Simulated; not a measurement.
# From LDA to G0W0: CdF2 (fluorite (111) film, 2 layers)

How far does one-shot GW move the LDA gap of CdF2 (fluorite (111) film, 2 layers)?

Program: an electronic-structure code. Level of theory: LDA, then G0W0 on it, plane waves, PAW. Results are calculated unless marked as measured.

## Step 1: The structure

The cell holds 6 atoms: 4 F and 2 Cd. Its edges and angles: a = 3.810 Å, b = 3.810 Å, c = 36.500 Å, α = 90.0°, β = 90.0°, γ = 120.0°. It derives from CdF2. Vacuum lies along c.

The start is a generated structure, not a measured one. The default PAW set here is soft_2. Its files were made with PBE. The Coulomb interaction is cut off across the vacuum.

## Step 2: Relaxation

A relaxation at this level of theory: leftover forces would pass straight into the levels.

This step: DFT, LDA, plane waves, PAW.

input.yaml

```yaml
crystal:
  lattice:
    - [3.809891337, 0.0, 0.0]
    - [-1.9049456685, 3.2994626835, 0.0]
    - [0.0, 0.0, 36.5]
  atoms:
    - { symbol: F, position: [0.6666666667, 0.3333333333, 0.5213065976] }
    - { symbol: Cd, position: [0.0, 0.0, 0.5426131952] }
    - { symbol: F, position: [0.3333333333, 0.6666666667, 0.5639197928] }
    - { symbol: F, position: [0.3333333333, 0.6666666667, 0.4360802072] }
    - { symbol: Cd, position: [0.6666666667, 0.3333333333, 0.4573868048] }
    - { symbol: F, position: [0.0, 0.0, 0.4786934024] }
  periodic: [true, true, false]
kpoints:
  mp_grid: { grid: [6, 6, 1] }
hamiltonian:
  xc: lda
scf:
  occupations: { method: fermi_dirac, width: 0.02 }
relax:
  f_tol: 0.02
  max_steps: 100
output:
  write_density: true
  write_potential: true
  elf: true
  volumetric_format: npy
```

Started as:

```sh
$ dft run input.yaml --threads 8 --pin off --max-ram 17510MiB --backend cpu --events-out ev --progress --plain --runs-dir out
```

Numbers of over 12 decimals in the logs are rounded to 6 here.

The program printed:

```text
Engine: dft, aarch64-unknown-linux-gnu
Pseudopotentials: kind: paw
Pseudopotential: F, paw, valence charge 7, recommended cutoff 420 eV (normal), F.paw
Pseudopotential: Cd, paw, valence charge 20, recommended cutoff 420 eV (normal), Cd.paw
Functional definition: SPW92
  exchange = slater_x
  correlation = pw_c
Crystal: 6 atoms, lattice volume = 458.827 Å³
Basis set: ecut = 420 eV, 8965 PW (Γ)
Bands: 41, of which v1, the nominal top of the filled ones, is band 34 counted from 1 (33 counted from 0)
Symmetry: 12 space group operations
Space group: P-3m1 (ITA 164), of the structure as read, at distance tolerance 7.7e-5 Å
k-points: 7 of 36
Non-local potential: F, projectors of the file, l = 0: 2, l = 1: 2, l = 2: 1
Non-local potential: Cd, projectors of the file, l = 0: 3, l = 1: 2, l = 2: 2, l = 3: 1
PAW form: soft (Blöchl's): semilocal exchange-correlation on the pseudo side does not see the compensation charge
PAW frozen core: F, regenerated for the run's functional, and the local potential with it (the file was generated under x = pbe(κ = 0.804, μ = 0.219515), c = pbe(β = 0.066725))
PAW frozen core: Cd, regenerated for the run's functional, and the local potential with it (the file was generated under x = pbe(κ = 0.804, μ = 0.219515), c = pbe(β = 0.066725))
PAW one-centre angular grid: F, 110 points (default); XC on 64 Gauss nodes
PAW one-centre angular grid: Cd, 590 points (default); XC on 64 Gauss nodes
Initial density: superposition of atomic densities (neutral atoms: chi_scale 0, normalization atom), corrected by the library's trained network
Initial wavefunctions: pseudopotential atomic-orbital guess
Functional: x = slater, c = lda
SCF iter   1: F=—  HF=-19411.790072 eV  |F-HF|=—  |Δ(HF+E_count)|=         —  Δρ=9.16e-3  dr2=2.79e-1  ethr=1.77e-3  ⟨swp⟩=14.9  Hψ=1742  notcnv=0
preconditioner: auto → Resta (q_TF=auto, 1.985 Å⁻¹)  ε∞=1.8  [insulator: Δε(μ)=2.871 eV  Ē_g=13.855 eV  σ=0.020 eV  W_gap=1.00  n_scr=64 (ndim 8)  ℏωp=12.5 eV  f_vac=0.806  D(μ)=0.00/eV (n_scr^D=0)  ε∞_Penn≈1.8  vacuum switching on, ρ_ref=1.4e-2 e/Å³]
SCF iter   2: F=—  HF=-19411.716933 eV  |F-HF|=—  |Δ(HF+E_count)|=   7.31e-2  Δρ=3.99e-3  dr2=3.32e-2  ethr=4.10e-4  ⟨swp⟩=3.3  Hψ=645  notcnv=0  defer=14
SCF iter   3: F=—  HF=-19411.706946 eV  |F-HF|=—  |Δ(HF+E_count)|=   9.99e-3  Δρ=9.08e-4  dr2=2.50e-3  ethr=4.88e-5  ⟨swp⟩=2.7  Hψ=550  notcnv=0  defer=14
SCF iter   4: F=—  HF=-19411.706381 eV  |F-HF|=—  |Δ(HF+E_count)|=   5.65e-4  Δρ=3.71e-4  dr2=3.20e-4  ethr=3.68e-6  ⟨swp⟩=3.3  Hψ=569  notcnv=0  defer=14
SCF iter   5: F=—  HF=-19411.706388 eV  |F-HF|=—  |Δ(HF+E_count)|=   6.73e-6  Δρ=1.90e-4  dr2=1.03e-4  ethr=4.70e-7  ⟨swp⟩=2.9  Hψ=547  notcnv=0  defer=14
SCF iter   6: F=-19411.706371 eV  HF=-19411.706370 eV  |F-HF|=3.46e-7  |Δ(HF+E_count)|=   1.76e-5  Δρ=2.09e-5  dr2=1.01e-6  ethr=1.47e-8  ⟨swp⟩=13.4  Hψ=3193  notcnv=0
SCF 1 converged in 6 iterations: F = -19411.706371 eV  dr2 = 1.01e-6
  greatest PAW one-centre occupation: 1.000 electrons in one spin orbital (limit 2), on the Cd atom at site 4 (counted from 0), in its partial waves of l = 0
relax step   1: F+E_penalty+E_count = -19411.70637058 eV  Δ(F+E_penalty+E_count) = +0.000e0 eV  max|allowed force component| = 2.260e-1 eV/Å  Δτ_max = 0.0000 Å  (6 SCF iters, dr2 threshold 1.00e-5 eV, accepted)
[...]
relax step   2: F+E_penalty+E_count = -19411.74380363 eV  Δ(F+E_penalty+E_count) = -3.743e-2 eV  max|allowed force component| = 1.173e-1 eV/Å  Δτ_max = 0.1129 Å  (6 SCF iters, dr2 threshold 3.19e-6 eV, accepted)
[...]
relax step   3: F+E_penalty+E_count = -19411.74612004 eV  Δ(F+E_penalty+E_count) = -2.316e-3 eV  max|allowed force component| = 3.656e-2 eV/Å  Δτ_max = 0.0123 Å  (5 SCF iters, dr2 threshold 8.60e-7 eV, accepted)
[...]
relax step   4: F+E_penalty+E_count = -19411.74631695 eV  Δ(F+E_penalty+E_count) = -1.969e-4 eV  max|allowed force component| = 1.090e-2 eV/Å  Δτ_max = 0.0058 Å  (5 SCF iters, accepted)
NSCF: frozen V_eff on 7 k-points
the band table was solved once a step of the walk had ended and its energy, with any forces and stress, was formed, with the checks that follow a solve (2000 applications of the Hamiltonian). They found nothing against the state; the energy, forces and stress were not computed again (output.eigenvalues in the input reference)
WARN: The output density's exchange-correlation potential varies sharply where the density is thin. Do not read a vacuum level from v_tot or v_xc, or from such a field of the output density. On a cell that repeats whose density bears no net charge and no dipole along the vacuum's axis use v_es (v_loc + v_h of the components); under efield.dipole_correction with no amplitude use v_es + v_field, which holds any externa [...]
SCF converged after 5 iterations
Free energy (F): -19411.746317 eV
Harris-Foulkes:  -19411.746317 eV  (|F-HF|=2.11e-8)
Internal energy: -19411.746317 eV  (E = F + TS)
E sigma→0 (E₀):  -19411.746317 eV
Fermi energy:    -6.763669 eV
--- Per-component energies (eV) ---
  E_band       = -1960.424564
  E_kinetic    = 1827.094664
  E_local      = -250436.404760  (includes V_loc(G=0)·N_el)
  E_nonlocal   = 391.494212
  E_hartree    = 124229.007515
  E_xc         = -658.285305
  E_vxc        = -840.480881  (∫ρ·V_xc dr)
  E_paw        = -8650.416264  (= ΣΔE_a)
  E_vpaw       = -1360.167054  (= ΣTr[D̂ρ^β])
  E_aug_tail   = 0.008118  (compensation charges beyond the density's cutoff)
  E_ewald      = 113883.769358
  E_core_change = 1.986145  (= ΣΔE_core)
  E_smearing   = -0.000000  (= −TS)
  E_closure    = 0.000000  (closes the sum)
  Σ components = -19411.746317   (vs F -19411.746317, Δ=0.00e0)
--- Forces (eV/Å), atoms counted from 1 ---
  atom   1  F      0.00000000     0.00000000     0.00307449
  atom   2  Cd    -0.00000000    -0.00000000    -0.01089534
  atom   3  F      0.00000000    -0.00000000     0.00594772
  atom   4  F      0.00000000     0.00000000    -0.00594772
  atom   5  Cd    -0.00000000     0.00000000     0.01089534
  atom   6  F      0.00000000    -0.00000000    -0.00307449
  max |Σ_I F_I| component: 1.62e-17 eV/Å
--- Band table (eV; the first three rows and the last of 7) ---
  k-point 0: bands = [... 30 lower, -8.6793, -8.6793, -8.6361, -8.6361, -5.1791, -3.7750, -0.7249 (-0.7249°), -0.0983 (-0.1137°?), ... 3 higher]
  k-point 1: bands = [... 30 lower, -8.7750, -8.6968, -8.6040, -8.5777, -4.3947, -3.3010, -0.3890 (-0.3890°), 0.2454 (0.2357°), ... 3 higher]
  k-point 2: bands = [... 30 lower, -8.7899, -8.7139, -8.4909, -8.4445, -2.8074, -2.1954, 0.5026 (0.5026°), 1.0304 (1.0302°), ... 3 higher]
  k-point 6: bands = [... 30 lower, -8.7290, -8.6240, -8.6240, -8.5460, -1.3227, -1.3227, 1.8685, 1.9012, ... 3 higher]
  ° read free of the cell's end (the report's vacuum.weakly_bound_levels)
  °? not known for the slab's own: over its row's bound_up_to_ev there, or no deeper under its free states than its continued_xc_part_ev in size
--- Relaxed structure (4 steps of the walk, 4 accepted, 0 SCFs on fresh bases) ---
  F+E_penalty+E_count = -19411.74631695 eV   max|allowed force component| = 1.090e-2 eV/Å
  cell:  # Å, volume = 458.8267 Å³
    - [3.809891, 0.0, 0.0]
    - [-1.904946, 3.299463, 0.0]
    - [0.0, 0.0, 36.5]
  atoms:
    - { symbol: F, position: [0.666667, 0.333333, 0.521084] }
    - { symbol: Cd, position: [0, 0, 0.540999] }
    - { symbol: F, position: [0.333333, 0.666667, 0.560764] }
    - { symbol: F, position: [0.333333, 0.666667, 0.439236] }
    - { symbol: Cd, position: [0.666667, 0.333333, 0.459001] }
    - { symbol: F, position: [0, 0, 0.478916] }
```

The job ended after 4.6 s (8 threads of Arm Neoverse V1, shared host; peak memory 0.87 GiB; 32 s of CPU time).

The steps of the relaxation:

```csv
step,energy less that of the first step (eV),largest force component (eV/Å)
1,0.0000,0.2260
2,-0.0374,0.1173
3,-0.0397,0.0366
4,-0.0399,0.0109
```

Forces are held to the 12 operations that the run works with; a distortion that breaks them can't arise in this run.

The atoms that moved most (Å):

```csv
atom,dx,dy,dz,length
F4,0.000,0.000,0.115,0.115
F3,0.000,0.000,-0.115,0.115
Cd2,0.000,0.000,-0.059,0.059
Cd5,0.000,0.000,0.059,0.059
F1,0.000,0.000,-0.008,0.008
F6,0.000,0.000,0.008,0.008
```

The relaxed structure:

```xyz
6
Lattice="3.8099 0.0000 0.0000 -1.9049 3.2995 0.0000 0.0000 0.0000 36.5000" Properties=species:S:1:pos:R:3
F     1.9049    1.0998   19.0196
Cd    0.0000    0.0000   19.7465
F     0.0000    2.1996   20.4679
F     0.0000    2.1996   16.0321
Cd    1.9049    1.0998   16.7535
F     0.0000    0.0000   17.4804
```

## Step 3: The LDA band structure

The cheap functional maps the bands first; the places of the edges decide which points the dearer methods must see.

The cell differs from the one that the last finished run ended in (c 36.500 → 32.100 Å).

input.yaml

```yaml
crystal:
  lattice:
    - [3.809891337, 0.0, 0.0]
    - [-1.9049456685, 3.2994626835, 0.0]
    - [0.0, 0.0, 32.1]
  atoms:
    - { symbol: F, position: [0.6666666667, 0.3333333333, 0.5239736526] }
    - { symbol: Cd, position: [0.0, 0.0, 0.5466191517] }
    - { symbol: F, position: [0.3333333333, 0.6666666667, 0.5690935133] }
    - { symbol: F, position: [0.3333333333, 0.6666666667, 0.4309064867] }
    - { symbol: Cd, position: [0.6666666667, 0.3333333333, 0.4533808483] }
    - { symbol: F, position: [0.0, 0.0, 0.4760263474] }
  periodic: [true, true, false]
kpoints:
  mp_grid: { grid: [6, 6, 1] }
  band_path:
    path:
      - [0, 0, 0]
      - [0.5, 0, 0]
      - [0.3333333333333, 0.3333333333333, 0]
      - [0, 0, 0]
    npoints: 10
hamiltonian:
  xc: lda
scf:
  occupations: { method: fermi_dirac, width: 0.02 }
  n_extra_bands: 6
output:
  eigenvalues: true
  forces: true
  stress: true
  write_density: true
  write_potential: true
  elf: true
  volumetric_format: npy
```

The program printed:

```text
[...]
Crystal: 6 atoms, lattice volume = 403.516 Å³
Basis set: ecut = 420 eV, 7871 PW (Γ)
Bands: 40, of which v1, the nominal top of the filled ones, is band 34 counted from 1 (33 counted from 0)
Symmetry: 12 space group operations
[...]
k-points: 7 of 36
[...]
SCF iter   1: F=—  HF=-19411.828245 eV  |F-HF|=—  |Δ(HF+E_count)|=         —  Δρ=9.70e-3  dr2=2.72e-1  ethr=1.77e-3  ⟨swp⟩=13.9  Hψ=1716  notcnv=0  defer=1
[...]
SCF iter   8: F=-19411.746321 eV  HF=-19411.746321 eV  |F-HF|=1.17e-9  |Δ(HF+E_count)|=   4.48e-8  Δρ=1.31e-6  dr2=3.79e-9  ethr=1.47e-10  ⟨swp⟩=12.9  Hψ=2194  notcnv=0
SCF 1 converged in 8 iterations: F = -19411.746321 eV  dr2 = 3.79e-9
[...]
NSCF: frozen V_eff on 31 k-points
[...]
SCF converged after 8 iterations
Free energy (F): -19411.746321 eV
[...]
Internal energy: -19411.746321 eV  (E = F + TS)
E sigma→0 (E₀):  -19411.746321 eV
Fermi energy:    -6.763879 eV
[...]
--- Forces (eV/Å), atoms counted from 1 ---
  atom   1  F      0.00000000     0.00000000     0.00305614
  atom   2  Cd    -0.00000000    -0.00000000    -0.01089125
  atom   3  F     -0.00000000    -0.00000000     0.00470554
  atom   4  F      0.00000000     0.00000000    -0.00470554
  atom   5  Cd     0.00000000     0.00000000     0.01089125
  atom   6  F     -0.00000000    -0.00000000    -0.00305614
  max |Σ_I F_I| component: 1.39e-17 eV/Å
--- 2D stress c σ (N/m, compression-positive) ---
       -6.284983       0.000000       0.000000
       -0.000000      -6.284983      -0.000000
        0.000000       0.000000       0.000000
  P = ½ c Tr σ = -6.2850 N/m
--- Band table (eV; the first three rows and the last of 7) ---
  k-point 0: bands = [... 30 lower, -8.6794, -8.6794, -8.6362, -8.6362, -5.1793, -3.7752, -0.7248 (-0.7250°), -0.0709 (-0.0992°?), ... 2 higher]
  k-point 1: bands = [... 30 lower, -8.7751, -8.6969, -8.6041, -8.5778, -4.3949, -3.3012, -0.3890 (-0.3892°), 0.2659 (0.2468°), ... 2 higher]
  k-point 2: bands = [... 30 lower, -8.7900, -8.7140, -8.4910, -8.4446, -2.8075, -2.1957, 0.5022 (0.5022°), 1.0319 (1.0309°), ... 2 higher]
  k-point 6: bands = [... 30 lower, -8.7290, -8.6241, -8.6241, -8.5462, -1.3229, -1.3229, 1.8683, 1.9010, ... 2 higher]
  ° read free of the cell's end (the report's vacuum.weakly_bound_levels)
[...]
```

The job ended after 3.3 s (8 threads; peak memory 0.92 GiB).

Numbers from this step:

```yaml
filled_bands: 34
gap: 3.195 eV
valence_top_at: M
conduction_bottom_at: Γ
least_direct_gap: 3.457 eV
cell_height: 32.10 Å
thickness_between_outer_atoms: 4.436 Å
ionisation_potential_top_face: 8.374 eV
electron_affinity_top_face: 5.179 eV
```

The gap is indirect, with the least direct gap 0.26 eV higher.

The electronic bands at the labelled points (eV, zero at the top of the highest nominally filled band):

```csv
point,band 31,band 32,band 33,band 34,band 35,band 36,band 37,band 38
Γ,-0.30,-0.30,-0.26,-0.26,3.20,4.60,7.65,8.30
halfway,-0.45,-0.33,-0.17,-0.14,4.74,5.59,8.39,9.02
M,-0.40,-0.36,-0.07,0.00,6.70,6.84,9.13,9.18
halfway,-0.45,-0.36,-0.12,-0.11,6.82,6.96,9.45,9.62
K,-0.35,-0.25,-0.25,-0.17,7.05,7.05,10.24,10.28
halfway,-0.43,-0.40,-0.28,-0.09,5.13,5.87,8.63,9.22
Γ,-0.30,-0.30,-0.26,-0.26,3.20,4.60,7.65,8.30
```

Valence density in the ca plane at fractional y = 0.000, with atoms of Cd and F within 0.2 Å of it. It is the smooth field of the valence electrons, not physical close to the nuclei.

Ten steps, logarithmic in the rise over the least value, from '0' (0 e/Å³) to '9' (23 e/Å³), each cell a mean:
```
00000000000000000000001367632489852000000000
00000000000000000000000234311256531000000000
00000000000000000000000111100112210000000000
00000000000000000000011110000011100000000000
00000000000000000000111110000110010000000000
00000000000000000000111110000000010000000000
00000000000000000000001110000011110000000000
00000000000000000000000122210134320000000000
00000000000000000000001256421368741000000000
00000000000000000000001478732589962000000000
```
Columns run along c (16.0 Å, from fractional 0.19 to 0.69 of the cell), rows up along a (3.8 Å). Atoms in or near the plane, at fractional coordinates: Cd at (0.55, 0.00), F at (0.48, 0.00).

ELF in the ca plane at fractional y = 0.000, with atoms of Cd and F within 0.2 Å of it. It is the smooth field of the valence electrons, not physical close to the nuclei.

Values, 6 rows by 16 columns, each cell a mean:
```
0.00 0.00 0.00 0.00 0.00 0.00 0.00 0.02 0.53 0.72 0.24 0.59 0.23 0.02 0.00 0.00
0.00 0.00 0.00 0.00 0.00 0.00 0.02 0.05 0.12 0.26 0.08 0.18 0.09 0.02 0.00 0.00
0.00 0.00 0.00 0.00 0.00 0.00 0.05 0.13 0.09 0.05 0.16 0.07 0.21 0.07 0.00 0.00
0.00 0.00 0.00 0.00 0.00 0.00 0.04 0.11 0.08 0.05 0.11 0.07 0.16 0.05 0.00 0.00
0.00 0.00 0.00 0.00 0.00 0.00 0.01 0.04 0.23 0.45 0.11 0.29 0.11 0.02 0.00 0.00
0.00 0.00 0.00 0.00 0.00 0.00 0.00 0.03 0.60 0.70 0.28 0.70 0.27 0.03 0.00 0.00
```
Columns run along c (16.0 Å, from fractional 0.19 to 0.69 of the cell), rows up along a (3.8 Å). Atoms in or near the plane, at fractional coordinates: Cd at (0.55, 0.00), F at (0.48, 0.00).

(Continued in part 2 of 2.)

[Paths, hosts, dates, memory and timing lines, banners, echoed tables and standing remarks are left out of the program output.]

[Logs are printed without paths, hosts, clocks, repeated set-up lines and the standing remarks that a program may print on its own settings, such as how far it seeks lower states.]

[Runs of the session that timed out or met a known fault of the program may be left out.]

[Cells called generated may have been cut or substituted from an entry of the Crystallography Open Database or the Materials Project.]

[Hosts, paths, dates, database ids (printed as entryN), source tags and the programs' standing remarks are cut or masked in the printed files.]
